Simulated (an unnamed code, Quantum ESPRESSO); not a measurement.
# Lattice dynamics of SiC (Moissanite 3C) in two programs, part 3 of 5

How does SiC (Moissanite 3C) vibrate, and is this structure a minimum?

Quantum ESPRESSO 7.5; DFT LDA, scalar-relativistic, plane waves, PseudoDojo norm-conserving pseudopotentials.

So far, highest frequency (cm⁻¹): step 7 (dispersion) 974. The relaxed cell has a = 4.325 Å (conventional setting).

### Step 9. Zone-centre analysis

A rigid shift of the crystal must cost nothing, but grids and finite bases break this; the acoustic sum rule is imposed before the matrix is diagonalised again. With Born charges the intensities follow, and the static dielectric tensor.

Input file dynmat.in:

```
 &input
    fildyn='x.dyn1',
    asr='simple',
    fileig='dynmat.eig',
    lperm=.true.,
 /
```

The run is started by

```console
$ dynmat.x -in dynmat.in > dynmat.out
```

Numbers of over 12 decimals in the logs are rounded to 6 here.

What it wrote:

```text
[banner, memory and clock lines left out]
Program DYNMAT v.7.5

     Reading Dynamical Matrix from file x.dyn1
     ...Force constants read
     ...epsilon and Z* read
     A direction for q was not specified:TO-LO splitting will be absent

     Polarizability (A^3 units)
     multiply by 0.337899 for Clausius-Mossotti correction
         9.462794    0.000000   -0.000000
         0.000000    9.462794    0.000000
        -0.000000    0.000000    9.462794

     IR activities are in (D/A)^2/amu units

# mode   [cm-1]    [THz]      IR
    1     -0.00   -0.0000    0.0000
    2     -0.00   -0.0000    0.0000
    3      0.00    0.0000    0.0000
    4    798.33   23.9332   20.3309
    5    798.33   23.9332   20.3309
    6    798.33   23.9332   20.3309

Electronic dielectric permittivity tensor (relative, adimensional)
         6.878386    0.000000   -0.000000
         0.000000    6.878386    0.000000
        -0.000000    0.000000    6.878386

 ... with zone-center polar mode contributions
        10.241790   -0.000000    0.000000
        -0.000000   10.241790    0.000000
         0.000000    0.000000   10.241790
```

Numbers from this step:

* mean static dielectric constant: 10.24

Unit eigenvectors of the mass-weighted matrix after the sum rule; no LO-TO term. The modes at Γ (shares of kinetic energy by element, %):

| mode | frequency (cm⁻¹) | symmetry | Si % | C % |
| --- | --- | --- | --- | --- |
| 1 | 0.0 | acoustic | 70 | 30 |
| 2 | 0.0 | acoustic | 70 | 30 |
| 3 | 0.0 | acoustic | 70 | 30 |
| 4 | 798.3 | T2 | 30 | 70 |
| 5 | 798.3 | T2 | 30 | 70 |
| 6 | 798.3 | T2 | 30 | 70 |

Displacements in mode 4 (798.3 cm⁻¹), the largest set to 1:
```
Si1 -0.43  0.06 -0.10
C2   1.00 -0.14  0.22
```

Degenerate modes summed, no LO-TO term. Lines of the infrared spectrum (strongest = 100):

| position (cm⁻¹) | lines merged | label | IR intensity, relative |
| --- | --- | --- | --- |
| 798 | 3 | T2 | 100 |

Static dielectric tensor (ions relaxed, fixed cell):

```
10.24  0.00  0.00
 0.00 10.24  0.00
 0.00  0.00 10.24
```

The rule moves no optical mode by more than 0.1 cm⁻¹.

### Step 10. Sum rules set otherwise: a sum rule for molecules or wires on a crystal

This rule also removes rotations, which suits wires and not a crystal; it is tried to see the harm.

Input file dynmat.in:

```
 &input
    fildyn='x.dyn1',
    asr='one-dim',
    fileig='dynmat.eig',
    lperm=.true.,
 /
```

The run is started by

```console
$ dynmat.x -in dynmat.in > dynmat.out
```

What it wrote:

```text
[banner, memory and clock lines left out]
Program DYNMAT v.7.5

     Reading Dynamical Matrix from file x.dyn1
     ...Force constants read
     ...epsilon and Z* read
asr rotation axis in 1D system=    3
     Acoustic Sum Rule: || Z*(ASR) - Z*(orig)|| =    3.850662E+00
     Acoustic Sum Rule: ||dyn(ASR) - dyn(orig)||=    8.116415E-01
     A direction for q was not specified:TO-LO splitting will be absent

     Polarizability (A^3 units)
     multiply by 0.337899 for Clausius-Mossotti correction
         9.462794    0.000000   -0.000000
         0.000000    9.462794    0.000000
        -0.000000    0.000000    9.462794

     IR activities are in (D/A)^2/amu units

# mode   [cm-1]    [THz]      IR
    1     -0.00   -0.0000    0.0000
    2     -0.00   -0.0000    0.0000
    3      0.00    0.0000    0.0000
    4      0.00    0.0000    0.0000
    5    798.33   23.9332   20.3309
    6    798.33   23.9332   20.3309

Electronic dielectric permittivity tensor (relative, adimensional)
         6.878386    0.000000   -0.000000
         0.000000    6.878386    0.000000
        -0.000000    0.000000    6.878386

 ... with zone-center polar mode contributions
         8.560087   -1.681701    0.000000
        -1.681701    8.560087    0.000000
         0.000000    0.000000   10.241788
```

The run ended normally, but on settings that are not sound.

The fault: a sum rule for molecules or wires on a crystal; 1 optical mode is projected out to zero frequency, as if it were a rotation, and the static dielectric tensor is spoilt.

For a crystal the rule has to be 'simple' or 'crystal'.

Zone-centre frequencies as printed; negative means imaginary. Modes:

| mode | frequency (cm⁻¹) |
| --- | --- |
| 1 | 0 |
| 2 | 0 |
| 3 | 0 |
| 4 | 0 |
| 5 | 798.3 |
| 6 | 798.3 |

### Step 11. Sum rules set otherwise (asr no)

Without the rule the raw error of the acoustic modes shows.

Input file dynmat.in:

```
 &input
    fildyn='x.dyn1',
    asr='no',
    fileig='dynmat.eig',
    lperm=.true.,
 /
```

The run is started by

```console
$ dynmat.x -in dynmat.in > dynmat.out
```

What it wrote:

```text
[banner, memory and clock lines left out]
Program DYNMAT v.7.5

     Reading Dynamical Matrix from file x.dyn1
     ...Force constants read
     ...epsilon and Z* read
     A direction for q was not specified:TO-LO splitting will be absent

     Polarizability (A^3 units)
     multiply by 0.337899 for Clausius-Mossotti correction
         9.462794    0.000000   -0.000000
         0.000000    9.462794    0.000000
        -0.000000    0.000000    9.462794

     IR activities are in (D/A)^2/amu units

# mode   [cm-1]    [THz]      IR
    1      0.59    0.0176    0.0000
    2      0.59    0.0176    0.0000
    3      0.59    0.0176    0.0000
    4    798.33   23.9332   20.3353
    5    798.33   23.9332   20.3353
    6    798.33   23.9332   20.3353

Electronic dielectric permittivity tensor (relative, adimensional)
         6.878386    0.000000   -0.000000
         0.000000    6.878386    0.000000
        -0.000000    0.000000    6.878386

 ... with zone-center polar mode contributions
        10.242505    0.000000    0.000000
         0.000000   10.242505    0.000000
         0.000000    0.000000   10.242505
```

Zone-centre frequencies as printed; negative means imaginary. Modes:

| mode | frequency (cm⁻¹) |
| --- | --- |
| 1 | 0.59 |
| 2 | 0.59 |
| 3 | 0.59 |
| 4 | 798.3 |
| 5 | 798.3 |
| 6 | 798.3 |

Against the first rule no mode moves by more than 0.6 cm⁻¹.

### Step 12. The LO-TO splitting (1 0 0)

A longitudinal polar mode sets up a macroscopic field that stiffens it; the term hangs on the direction from which q goes to zero.

Input file dynmat.in:

```
 &input
    fildyn='x.dyn1',
    asr='simple',
    fileig='dynmat.eig',
    q(1)=1.0,
    q(2)=0.0,
    q(3)=0.0,
 /
```

The run is started by

```console
$ dynmat.x -in dynmat.in > dynmat.out
```

What it wrote:

```text
[banner, memory and clock lines left out]
Program DYNMAT v.7.5

     Reading Dynamical Matrix from file x.dyn1
     ...Force constants read
     ...epsilon and Z* read

     Polarizability (A^3 units)
     multiply by 0.337899 for Clausius-Mossotti correction
         9.462794    0.000000   -0.000000
         0.000000    9.462794    0.000000
        -0.000000    0.000000    9.462794

     IR activities are in (D/A)^2/amu units

# mode   [cm-1]    [THz]      IR
    1     -0.00   -0.0000    0.0000
    2     -0.00   -0.0000    0.0000
    3      0.00    0.0000    0.0000
    4    798.33   23.9332   20.3309
    5    798.33   23.9332   20.3309
    6    974.15   29.2042   20.3309
```

Numbers from this step:

- highest mode moved by the LO-TO term: 974.1 cm⁻¹

Zone-centre frequencies as printed; negative means imaginary. Modes:

| mode | frequency (cm⁻¹) |
| --- | --- |
| 1 | 0 |
| 2 | 0 |
| 3 | 0 |
| 4 | 798.3 |
| 5 | 798.3 |
| 6 | 974.1 |

The field moves one mode, from 798 to 974 cm⁻¹; the others stay.

### Step 13. The dispersion under another sum rule (asr all)

The sum rule corrects the force constants themselves, so it can shift branches at any wavevector, low ones most.

Input file matdyn.in:

```
 &input
    asr='all',
    flfrc='x.fc',
    flfrq='x.freq',
    flvec='x.modes',
    q_in_band_form=.true.,
    q_in_cryst_coord=.true.,
 /
8
  0.0000000   0.0000000   0.0000000   8  ! GAMMA
  0.0000000   0.5000000   0.5000000   8  ! X
 -0.0000000   0.6250000   0.3750000   1  ! U
 -0.3750000   0.3750000  -0.0000000   8  ! K
  0.0000000   0.0000000   0.0000000   8  ! GAMMA
 -0.0000000   0.5000000  -0.0000000   8  ! L
 -0.2500000   0.5000000   0.2500000   8  ! W
  0.0000000   0.5000000   0.5000000   1  ! X
```

The run is started by

```console
$ matdyn.x -in matdyn.in > matdyn.out
```

What it wrote:

```text
[banner, memory and clock lines left out]
Program MATDYN v.7.5

 mass for atomic type   1 not given; uses mass from file x.fc
 mass for atomic type   2 not given; uses mass from file x.fc

     WARNING: To use asr = 'all' for infrared-active solids, i.e., solids with nonzero
     Born effective charge, one must set read_lr = .true. in the matdyn.x input. Also,
     the flfrc file must have been constructed with write_lr = .true. in the q2r.x input.
     If the system is infrared inactive and you have nonzero Born effective charge due to
     numerical noise, you can ignore this warning.

 Norm of the difference between old and new effective charges:    1.7284e-16

 Huang before:    1   1   1   2,   residual stress:  -7e-16
 Huang before:    1   1   1   3,   residual stress:  -6.8e-15
 Huang before:    1   1   2   2,   residual stress:   1e-16
 Huang before:    1   1   2   3,   residual stress:   6e-16
 Huang before:    1   1   3   3,   residual stress:   1e-16
 Huang before:    1   2   1   3,   residual stress:  -2.9e-15
 Huang before:    1   2   2   2,   residual stress:   1.07e-14
 Huang before:    1   2   2   3,   residual stress:  -1.9e-15
 Huang before:    1   2   3   3,   residual stress:   1.2e-15
 Huang before:    1   3   2   2,   residual stress:   1.3e-15
 Huang before:    1   3   2   3,   residual stress:   6e-16
 Huang before:    1   3   3   3,   residual stress:   6.8e-15
 Huang before:    2   2   2   3,   residual stress:   5.1e-15
 Huang before:    2   2   3   3,   residual stress:   0.000000
 Huang before:    2   3   3   3,   residual stress:  -1e-16

 Norm of the difference between old and new force-constants:   3.45331e-07

   You are using asr="all", please consider citing C. Lin, S. Ponc\'e and N. Marzari, npj Comput Mater 8, 236 (2022).
```

At the labelled points the branches move by no more than 0.1 cm⁻¹. The log warns that this rule wants the long-range part of the force constants stored apart (write_lr, read_lr) in a polar crystal, which was not done.

(Continued in part 4 of 5.)

[Host names and launcher messages were left out of these logs when they were recorded.]

[Logs are printed without paths, hosts, clocks, repeated set-up lines and the standing remarks that a program may print on its own settings, such as how far it seeks lower states.]

[Hosts, paths, dates, database ids (printed as entryN), source tags and the programs' standing remarks are cut or masked in the printed files.]
